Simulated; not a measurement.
# What other settings do to the phonons of Cu2Pd (built on the sites of a database entry of Li2Pt)

Aim: a phonon run on Cu2Pd (built on the sites of a database entry of Li2Pt) at the usual settings, then tests of other inputs against it.

Program: an electronic-structure code. Level of theory: DFT PBEsol, scalar-relativistic, plane waves, PAW. Results are calculated unless marked as measured.

The structure was built from a prototype and need not be the compound's stable phase.

### 1. Set-up

The structure is hexagonal, space group P6/mmm (No. 191). Conventional cell: a = 4.109 Å, b = 4.109 Å, c = 2.583 Å, α = 90.00°, β = 90.00°, γ = 120.00°. Nearest to Cu lie 5 Cu at 2.37 to 2.58 Å and 6 Pd at 2.70 Å. Pd has 2 Pd at 2.58 Å and 12 Cu at 2.70 Å nearest. Farther neighbours are not listed.

Structure file:

```cif
data_structure
_symmetry_space_group_name_H-M 'P 1'
_symmetry_Int_Tables_number 1
_cell_length_a 4.1087
_cell_length_b 4.1087
_cell_length_c 2.5831
_cell_angle_alpha 90.000
_cell_angle_beta 90.000
_cell_angle_gamma 120.000
_cell_volume 37.76
loop_
_atom_site_label
_atom_site_type_symbol
_atom_site_fract_x
_atom_site_fract_y
_atom_site_fract_z
_atom_site_occupancy
Cu1 Cu 0.33333 0.66667 0.50000 1
Cu2 Cu 0.66667 0.33333 0.50000 1
Pd3 Pd 0.00000 0.00000 0.00000 1
```

### 2. Linear response at the zone centre

The cell comes from relaxations at this level that are not shown. The zone centre comes first: it holds the modes that light can see, as far as symmetry allows. No field response is asked, since the mesh shows no gap.

Input file input.yaml:

```yaml
crystal:
  lattice:
    - [4.1086750818, 0.0, 0.0]
    - [-2.0543375409, 3.5582169968, 0.0]
    - [0.0, 0.0, 2.5830741128]
  atoms:
    - { symbol: Cu, position: [0.3333333333, 0.6666666667, 0.5] }
    - { symbol: Cu, position: [0.6666666667, 0.3333333333, 0.5] }
    - { symbol: Pd, position: [0.0, 0.0, 0.0] }
kpoints:
  mp_grid: { grid: [12, 12, 16] }
hamiltonian:
  xc: pbesol
scf:
  occupations: { method: methfessel_paxton, width: 0.2 }
output:
  eigenvalues: true
phonons:
  method: dfpt
```

The run is started by

```console
$ dft run input.yaml --threads 8 --pin off --max-ram 14336MiB --backend cpu --events-out ev --progress --plain --runs-dir out
```

Numbers of over 12 decimals in the logs are rounded to 6 here.

Log:

```text
zone centre: on kpoints.mp_grid the ground state, and the responses unless they are solved on pairs of k-points, stand on 387 of the mesh's 2304 k-points, reduced under 4 symmetry operations, with k and −k counted as one. Each operation leaves every solved displacement unchanged or reverses it
Engine: dft, x86_64-unknown-linux-gnu
Pseudopotentials: kind: paw
Pseudopotential: Cu, paw, valence charge 19, recommended cutoff 420 eV (normal), Cu.paw
Pseudopotential: Pd, paw, valence charge 18, recommended cutoff 420 eV (normal), Pd.paw
Functional definition: PBEsol
  exchange = pbesol_x
  correlation = pbesol_c
Crystal: 3 atoms, lattice volume = 37.763 Å³
Basis set: ecut = 420 eV, 717 PW (Γ), exchange–correlation on 60×60×36 points (8 copies of the dense FFT grid, shifted against one another)
Bands: 34, of which v1, the nominal top of the filled ones, is band 28 counted from 1 (27 counted from 0)
Symmetry: 24 space group operations
k-points: 387 of 2304 (irreducible under 4 space group operations, time reversal used)
Non-local potential: Cu, projectors of the file, l = 0: 3, l = 1: 2, l = 2: 3, l = 3: 1
Non-local potential: Pd, projectors of the file, l = 0: 2, l = 1: 2, l = 2: 2, l = 3: 1
PAW form: soft (Blöchl's): semilocal exchange-correlation on the pseudo side does not see the compensation charge
PAW frozen core: Cu, regenerated for the run's functional, and the local potential with it (the file was generated under x = pbe(κ = 0.804, μ = 0.219515), c = pbe(β = 0.066725))
PAW frozen core: Pd, regenerated for the run's functional, and the local potential with it (the file was generated under x = pbe(κ = 0.804, μ = 0.219515), c = pbe(β = 0.066725))
PAW one-centre angular grid: Cu, 590 points (default); XC on 64 Gauss nodes
PAW one-centre angular grid: Pd, 590 points (default); XC on 64 Gauss nodes
Initial density: superposition of atomic densities (neutral atoms: chi_scale 0, normalization atom), corrected by the library's trained network
Initial wavefunctions: pseudopotential atomic-orbital guess
Functional: x = pbesol(κ = 0.804, μ = 0.123457), c = pbesol(β = 0.046)
SCF iter   1: F=—  HF=-20084.312366 eV  |F-HF|=—  |Δ(HF+E_count)|=         —  Δρ=1.69e-2  dr2=5.85e-2  ethr=1.77e-3  ⟨swp⟩=5.1  Hψ=49652  notcnv=0
preconditioner: auto → none  [metal: Δε(μ)=0.015 eV  Ē_g=10.065 eV  σ=0.200 eV  W_gap=0.06  n_scr=8 (ndim 8)  ℏωp=34.2 eV  f_vac=0.000  D(μ)=0.82/eV (n_scr^D=6)  sad-step TF]
SCF iter   2: F=—  HF=-20084.299948 eV  |F-HF|=—  |Δ(HF+E_count)|=   1.24e-2  S|Δr|=    0.00e0  Δρ=4.66e-3  dr2=7.73e-3  ethr=1.05e-4  ⟨swp⟩=2.2  Hψ=22441  notcnv=0
SCF iter   3: F=—  HF=-20084.298290 eV  |F-HF|=—  |Δ(HF+E_count)|=   1.66e-3  S|Δr|=    0.00e0  Δρ=1.17e-3  dr2=3.48e-4  ethr=1.38e-5  ⟨swp⟩=2.3  Hψ=18626  notcnv=0
SCF iter   4: F=—  HF=-20084.298199 eV  |F-HF|=—  |Δ(HF+E_count)|=   9.03e-5  S|Δr|=    0.00e0  Δρ=2.31e-4  dr2=1.98e-5  ethr=6.21e-7  ⟨swp⟩=1.9  Hψ=16484  notcnv=0
SCF iter   5: F=—  HF=-20084.298202 eV  |F-HF|=—  |Δ(HF+E_count)|=   2.40e-6  S|Δr|=    0.00e0  Δρ=3.96e-5  dr2=2.92e-7  ethr=3.54e-8  ⟨swp⟩=2.4  Hψ=18389  notcnv=0
SCF iter   6: F=—  HF=-20084.298200 eV  |F-HF|=—  |Δ(HF+E_count)|=   1.90e-6  S|Δr|=    0.00e0  Δρ=6.24e-6  dr2=6.81e-9  ethr=5.21e-10  ⟨swp⟩=2.4  Hψ=20244  notcnv=0
SCF iter   7: F=—  HF=-20084.298200 eV  |F-HF|=—  |Δ(HF+E_count)|=   1.40e-9  S|Δr|=    0.00e0  Δρ=7.77e-7  dr2=1.30e-10  ethr=1.22e-11  ⟨swp⟩=2.1  Hψ=20549  notcnv=0
SCF iter   8: F=-20084.298200 eV  HF=-20084.298200 eV  |F-HF|=0.00e0  |Δ(HF+E_count)|=  3.64e-12  S|Δr|=    0.00e0  Δρ=7.10e-8  dr2=8.38e-13  ethr=1.00e-12  ⟨swp⟩=7.8  Hψ=63655  notcnv=0
SCF 1 converged in 8 iterations: F = -20084.298200 eV  dr2 = 8.38e-13
  greatest PAW one-centre occupation: 1.000 electrons in one spin orbital (limit 2), on the Cu atom at site 1 (counted from 0), in its partial waves of l = 0
DFPT response loops at Γ: preconditioner auto → Kerker (q_TF=auto, 2.913 Å⁻¹) (partly filled bands, converged f_vac=0.000); β = 1.00, the filter's whole step (`scf.mixing.beta` (0.50) is not read by the response loops under this deck's `scf.mixing.preconditioner`; to damp them name `kerker` or `kerker_dos`, under which they read `scf.mixing.beta`, and type it under 1.00, their step now; both keys bind the ground state too); Broyden in place of MSR1
SCF converged after 8 iterations
Stability not checked: this state was not tested for a lower state beside it, because cold or Methfessel-Paxton smearing, or corrected tetrahedra, fill the levels in a way that the test cannot read (fill_not_monotonic; see scf.lower_state_search)
Free energy (F): -20084.298200 eV
Harris-Foulkes:  -20084.298200 eV  (|F-HF|=0.00e0)
Internal energy: -20084.300839 eV  (E = F + TS)
E sigma→0 (E₀):  -20084.298860 eV
Entropy (-TS):   0.002640 eV (0.880 meV/atom)
Fermi energy:    18.066231 eV
--- Per-component energies (eV) ---
  E_band       = -826.108801
  E_kinetic    = 1115.876465
  E_local      = -9917.446453  (includes V_loc(G=0)·N_el)
  E_nonlocal   = 1005.638943
  E_hartree    = 4323.034670
  E_xc         = -346.134806
  E_vxc        = -442.490090  (∫ρ·V_xc dr)
  E_paw        = -6940.403647  (= ΣΔE_a)
  E_vpaw       = -1233.757778  (= ΣTr[D̂ρ^β])
  E_aug_tail   = 0.000713  (compensation charges beyond the density's cutoff)
  E_ewald      = -9325.581653
  E_core_change = 0.714928  (= ΣΔE_core)
  E_smearing   = 0.002640  (= −TS)
  E_closure    = 0.000000  (closes the sum)
  Σ components = -20084.298200   (vs F -20084.298200, Δ=0.00e0)
--- Band table (eV; the first three rows and the last of 387) ---
  k-point 0: bands = [... 24 lower, 16.0042, 16.0042, 17.4584, 17.4584, 23.9455, 23.9455, 24.1871, 24.6288, ... 2 higher]
  k-point 1: bands = [... 24 lower, 16.0031, 16.0031, 17.4253, 17.4253, 24.1100, 24.1100, 24.2203, 24.6651, ... 2 higher]
  k-point 2: bands = [... 24 lower, 16.1565, 16.1565, 17.3451, 17.3451, 24.3214, 24.5759, 24.5759, 24.7709, ... 2 higher]
  k-point 386: bands = [... 24 lower, 16.7499, 16.9975, 17.7903, 19.2009, 19.9860, 22.7434, 23.6137, 23.6561, ... 2 higher]
--- Phonons (Γ-DFPT): 4 representative perturbations + reference, on 387 of 2304 k-points (Σ response iterations 15) ---
  k mesh reduced under 4 symmetry operations, with k and −k counted as one. Each operation leaves every solved displacement unchanged or reverses it
  ASR residual: 3.932e-5 → 0.000e0 eV/Å²; symmetrization residual: 1.713e-5 eV/Å²
  ASR residual per site (eV/Å²): 3.93e-5 3.93e-5 1.98e-5
  Γ frequencies (cm⁻¹): -50.19 0.00 0.00 0.00 127.16 172.46 172.46 256.53 256.53
  non-analytic LO–TO correction: not included (Born effective charges unavailable; polar crystals: no LO–TO splitting at Γ)
```

It took 27 s on 8 threads of Intel Xeon Platinum 8488C (Sapphire Rapids), shared host; peak memory 1.7 GiB; 2.9 min of CPU time.

Numbers from this step:

```
volume per atom                                         : 12.59 Å³
gap on the k-mesh                                       : 0 eV
sum-rule residual before enforcement                    : 3.93e-5 eV/Å²
point group                                             : 6/mmm
highest optical mode at the zone centre (no LO-TO term) : 256.5 cm⁻¹
lowest optical zone-centre mode                         : -50.19 cm⁻¹
```

Patterns of degenerate modes are one choice out of their space. Modes at Γ, with each element's share of the kinetic energy (negative means imaginary):

| mode | frequency (cm⁻¹) | symmetry | Cu % | Pd % |
| --- | --- | --- | --- | --- |
| 1 | -50.2 | B1g | 100 | 0 |
| 2 | 0.0 | acoustic | 54 | 46 |
| 3 | 0.0 | acoustic | 54 | 46 |
| 4 | 0.0 | acoustic | 54 | 46 |
| 5 | 127.2 | A2u | 46 | 54 |
| 6 | 172.5 | E1u | 46 | 54 |
| 7 | 172.5 | E1u | 46 | 54 |
| 8 | 256.5 | E2g | 100 | 0 |
| 9 | 256.5 | E2g | 100 | 0 |

Displacements in mode 1 (-50.2 cm⁻¹), the largest set to 1:
```
Cu1  0.00  0.00  1.00
Cu2  0.00  0.00 -1.00
Pd3  0.00  0.00  0.00
```

Displacements in mode 6 (172.5 cm⁻¹), the largest set to 1:
```
Cu1 -0.34 -0.84  0.00
Cu2 -0.34 -0.84  0.00
Pd3  0.41  1.00  0.00
```

Before it was imposed, the acoustic sum rule was missed by 3.9e-5 eV/Å². Small misses are needed for a sound result but don't prove that mesh and cutoff are converged. The lowest optical mode is imaginary, 50.2i cm⁻¹, so the energy falls along it.

### 3. Response at finite wavevector

Stability and thermal properties need the whole zone. Linear response on a 3×3×4 q mesh gives force constants as far as a supercell of that size would.

input.yaml, as its differences from that of step 2:

```diff
@@ -19 +19,9 @@
   method: dfpt
+  qmesh: [3, 3, 4]
+  temperatures: { t_max: 1000, t_step: 50 }
+  qpath:
+    path:
+      - [[0.0, 0.0, 0.0], [0.5, 0.0, 0.0], [0.33333333, 0.33333333, 0.0], [0.0, 0.0, 0.0], [0.0, 0.0, 0.5], [0.5, 0.0, 0.5], [0.33333333, 0.33333333, 0.5], [0.0, 0.0, 0.5]]
+      - [[0.5, 0.0, 0.5], [0.5, 0.0, 0.0]]
+      - [[0.33333333, 0.33333333, 0.5], [0.33333333, 0.33333333, 0.0]]
+    npoints: 10
```

Log:

```text
Warning: phonons: the dynamical matrix that this run interpolates holds no multipole term above the dipole-dipole one, and a site of this crystal is no centre of inversion, so its interpolated transverse optical and acoustic branches and sound speeds can stay off near Gamma, and the density of states and the thermodynamics with them. What a run solves at a wave vector of phonons.qpoints, Gamma apart, where the deck admits one, is free of this, and under fd what a larger phonons.supercell samples
[...]
Crystal: 3 atoms, lattice volume = 37.763 Å³
Basis set: ecut = 420 eV, 717 PW (Γ), exchange–correlation on 60×60×36 points (8 copies of the dense FFT grid, shifted against one another)
Bands: 34, of which v1, the nominal top of the filled ones, is band 28 counted from 1 (27 counted from 0)
Symmetry: 24 space group operations
k-points: 171 of 2304
[...]
SCF iter   1: F=—  HF=-20084.312335 eV  |F-HF|=—  |Δ(HF+E_count)|=         —  Δρ=1.69e-2  dr2=5.85e-2  ethr=1.77e-3  ⟨swp⟩=5.1  Hψ=21897  notcnv=0
[...]
SCF iter   8: F=-20084.298200 eV  HF=-20084.298200 eV  |F-HF|=3.64e-12  |Δ(HF+E_count)|=  3.64e-12  S|Δr|=    0.00e0  Δρ=7.18e-8  dr2=8.70e-13  ethr=1.00e-12  ⟨swp⟩=7.8  Hψ=28167  notcnv=0
SCF 1 converged in 8 iterations: F = -20084.298200 eV  dr2 = 8.70e-13
[...]
iter 1 solved again at ethr=1.84e-8 eV; its pass at ethr=3.10e-3 eV (dr2=1.03e-5 eV) is discarded
SCF iter   1: F=—  HF=-20084.298202 eV  |F-HF|=—  |Δ(HF+E_count)|=         —  Δρ=6.24e-7  dr2=7.06e-11  ethr=1.84e-8  ⟨swp⟩=3.3  Hψ=36928  notcnv=0
eigensolver tolerance schedule: the retry pair's looser diagonalisation over-reported the residual by 145979.26 of it (diagonalisation noise at 6.52 of the residual, at the tolerance the schedule requests for it); recorded, not acted on — ethr = c·dr2/N_el stays at c = 1.0e-1
[...]
SCF iter   2: F=—  HF=-20084.298200 eV  |F-HF|=—  |Δ(HF+E_count)|=   1.78e-6  S|Δr|=    0.00e0  Δρ=5.28e-7  dr2=5.59e-11  ethr=1.00e-12  ⟨swp⟩=3.1  Hψ=14414  notcnv=0
[...]
SCF iter   4: F=-20084.298200 eV  HF=-20084.298200 eV  |F-HF|=3.64e-12  |Δ(HF+E_count)|=  7.28e-12  S|Δr|=    0.00e0  Δρ=1.42e-7  dr2=3.51e-12  ethr=1.00e-12  ⟨swp⟩=2.7  Hψ=11567  notcnv=0
SCF 2 converged in 4 iterations: F = -20084.298200 eV  dr2 = 3.51e-12
phonons: the bands overlap, so this run is a metal and interpolates without the dipole-dipole term. If the crystal is really an insulator or semiconductor, its LO-TO splitting is missing
NSCF: frozen V_eff on 171 k-points
WARN: eigensolver did not converge (k=58): 1 band(s) unlocked after 20 sweeps at ethr=1.54e-12 eV (storage-precision floor; scheduled 1.00e-12 eV) (lowest unlocked band 33, counted from 0; max residual 2.50e-6 eV among the unlocked bands, 2.50e-6 eV over every band; other slots of this pass that fall short are told together in one closing line; warning suppressed until the next SCF loop or pass starts)
WARN: eigensolver did not converge in 4 slots of this pass, the one above among them; of largest residual over every band (k=162): 1 band(s) unlocked (lowest unlocked band 33, counted from 0; max residual 4.15e-4 eV among the unlocked bands, 4.15e-4 eV over every band); of lowest unlocked band (k=58): band 33
[...]
DFPT response loops at q = (0, 0, 0) (fractional): preconditioner auto → Kerker (q_TF=auto, 2.913 Å⁻¹) (partly filled bands, converged f_vac=0.000); β = 1.00, the filter's whole step (`scf.mixing.beta` (0.50) is not read by the response loops under this deck's `scf.mixing.preconditioner`; to damp them name `kerker` or `kerker_dos`, under which they read `scf.mixing.beta`, and type it under 1.00, their step now; both keys bind the ground state too); Broyden in place of MSR1
[...]
SCF converged after 8 iterations
[...]
Free energy (F): -20084.298200 eV
[...]
Internal energy: -20084.300839 eV  (E = F + TS)
E sigma→0 (E₀):  -20084.298860 eV
Entropy (-TS):   0.002640 eV (0.880 meV/atom)
Fermi energy:    18.066231 eV
[...]
--- Band table (eV; the first three rows and the last of 171) ---
  k-point 0: bands = [... 24 lower, 16.0042, 16.0042, 17.4584, 17.4584, 23.9455, 23.9455, 24.1871, 24.6288, ... 2 higher]
  k-point 1: bands = [... 24 lower, 16.0031, 16.0031, 17.4253, 17.4253, 24.1100, 24.1100, 24.2203, 24.6651, ... 2 higher]
  k-point 2: bands = [... 24 lower, 16.1565, 16.1565, 17.3451, 17.3451, 24.3214, 24.5759, 24.5759, 24.7709, ... 2 higher]
  k-point 170: bands = [... 24 lower, 16.9779, 16.9779, 17.9196, 19.5382, 21.1671, 21.1671, 23.1208, 23.1208, ... 2 higher]
--- Phonons (Γ-DFPT): 4 representative perturbations + reference (Σ response iterations 15) ---
  ASR residual: 3.698e-5 → 0.000e0 eV/Å²; symmetrization residual: 1.693e-5 eV/Å²
  ASR residual per site (eV/Å²): 3.70e-5 3.70e-5 1.94e-5
  Γ frequencies (cm⁻¹): -50.19 0.00 0.00 0.00 127.16 172.46 172.46 256.53 256.53
--- Phonons (arbitrary-q DFPT): 9 irreducible q on the 3×3×4 mesh ---
  q = [0.0000, 0.0000, 0.0000] (star 1, of the zone-centre solve; hermiticity 3.65e-6, symmetrization 7.25e-12): -50.19 -0.00 -0.00 0.00 127.16 172.46 172.46 256.53 256.53
  q = [0.0000, 0.0000, 0.2500] (star 2, 4 solved perturbations in 1984 linear systems a pass and spin channel, the states on 688 of 2304 k-point pairs; hermiticity 1.05e-6, symmetrization 4.84e-12): 61.28 61.28 95.69 137.09 155.44 155.44 215.23 255.52 255.52
[...]
q = [0.0000, 0.3333, 0.0000] (star 6, 6 solved perturbations on 702 of 2304 k-point pairs; hermiticity 5.78e-6, symmetrization 7.78e-11): -30.40 54.13 79.54 108.19 130.30 144.66 161.24 244.89 265.95
[...]
sum rule: each row above includes the acoustic sum rule's correction from the zone centre's row sums; it moved no ω² by more than (0.40 cm⁻¹)²
  mesh force constants: q→R imaginary residual 1.18e-16; ASR residual 3.698e-5 → 0.000e0 eV/Å²; symmetrization residual 1.776e-14 eV/Å²
  interpolated dispersion: 93 rows × 9 modes
  density of states and harmonic sums: on the 18×18×24 q-mesh, interpolated from the force constants of a 3×3×4 supercell (no non-analytic term)
  largest difference from the sums on the solved wave vectors: F 5.28e-2 eV, S 6.92e-5 and C_V 1.66e-5 eV/K
  zero-point energy: 0.087931 eV/cell   skipped modes (ω ≤ 0): 57, of them read as no rigid motion or as one in doubt: 54 (8.668e-2 modes/cell left out, lowest -50.19 cm⁻¹)   left out of the sums: 9.67e-3 of the cell's modes: C_V's classical limit lies that fraction below 3 k_B per atom; for a crystal, a wire or a layer, F and S can be off by more, and a phonons.interpolated_qmesh denser along its periods is the remedy for the sampling
```

It took 6.2 min on 8 threads; peak memory 4.2 GiB; 45 min of CPU time.

This step gave:

| Item | Value |
| --- | --- |
| sum-rule residual before enforcement | 3.70e-5 eV/Å² |
| lowest frequency on the path | -50.19 cm⁻¹ |
| highest frequency on the path or at a solved wavevector | 290.3 cm⁻¹ |
| lowest mode on the q mesh (acoustic modes at Γ apart) | -50.19 cm⁻¹ |

Frequencies (cm⁻¹) solved at each irreducible wavevector; negative means imaginary. Frequencies by wavevector, by row:

| q in reciprocal lattice units | star | mode 1 | mode 2 | mode 3 | mode 4 | mode 5 | mode 6 | mode 7 | mode 8 | mode 9 |
| --- | --- | --- | --- | --- | --- | --- | --- | --- | --- | --- |
| 0 0 0 | 1 | -50.2 | 0 | 0 | 0 | 127.2 | 172.5 | 172.5 | 256.5 | 256.5 |
| 0 0 0.25 | 2 | 61.3 | 61.3 | 95.7 | 137.1 | 155.4 | 155.4 | 215.2 | 255.5 | 255.5 |
| 0 0 -0.5 | 1 | 119.6 | 119.6 | 121 | 121 | 140.6 | 176.7 | 254.7 | 254.7 | 270.2 |
| 0 0.3333 0 | 6 | -30.4 | 54.1 | 79.5 | 108.2 | 130.3 | 144.7 | 161.2 | 244.9 | 265.9 |
| 0 0.3333 0.25 | 12 | 90 | 90.1 | 109 | 136 | 153.5 | 157.8 | 208.4 | 243.9 | 262.1 |
| 0 0.3333 -0.5 | 6 | 88.1 | 111.4 | 116.6 | 152.1 | 153.1 | 185.3 | 231.8 | 259.1 | 279.7 |
| 0.3333 0.3333 0 | 2 | 54.5 | 54.5 | 88.7 | 110.6 | 115.1 | 115.1 | 216.7 | 216.7 | 268.8 |
| 0.3333 0.3333 0.25 | 4 | 88.6 | 88.6 | 112.9 | 144.4 | 144.4 | 201.3 | 209 | 209 | 269.1 |
| 0.3333 0.3333 -0.5 | 2 | 97.7 | 97.7 | 114.6 | 174.8 | 174.8 | 202.1 | 202.1 | 241 | 290.3 |

Symmetry leaves 9 wavevectors to solve. The lowest mode among them, the acoustic zeros apart, lies at Γ and is imaginary, 50.2i cm⁻¹, so the energy falls along it.

### 4. Test: Raman by displacements

The change under test: Raman by displacements. Against the base run the input also has a cap on SCF iterations.

input.yaml, the sections that differ from step 3:

```yaml
scf:
  occupations: { method: methfessel_paxton, width: 0.2 }
  max_iter: 70
phonons:
  method: fd
  supercell: [1, 1, 1]
  raman: true
# crystal, kpoints, hamiltonian, output: as in step 3
```

Log:

```text
Error: invalid value for `phonons.raman`: set with method: fd — Raman tensors are formed of the response to a field inside a basis, which finite displacements do not solve; remove raman or use method: dfpt
```

Elapsed: 0.02 s, on 8 threads; peak memory 0.042 GiB.

The program refused the input before any cycle.

The program's message: “Error: invalid value for `phonons.raman`: set with method: fd — Raman tensors are formed of the response to a field inside a basis, which finite displacements do not solve; remove raman or use method: …”

The fault put into the input: Raman tensors asked of finite displacements.

(Continued in part 2 of 2.)

[Logs are printed without paths, hosts, clocks, repeated set-up lines and the standing remarks that a program may print on its own settings, such as how far it seeks lower states.]

[Hosts, paths, dates, database ids (printed as entryN), source tags and the programs' standing remarks are cut or masked in the printed files.]
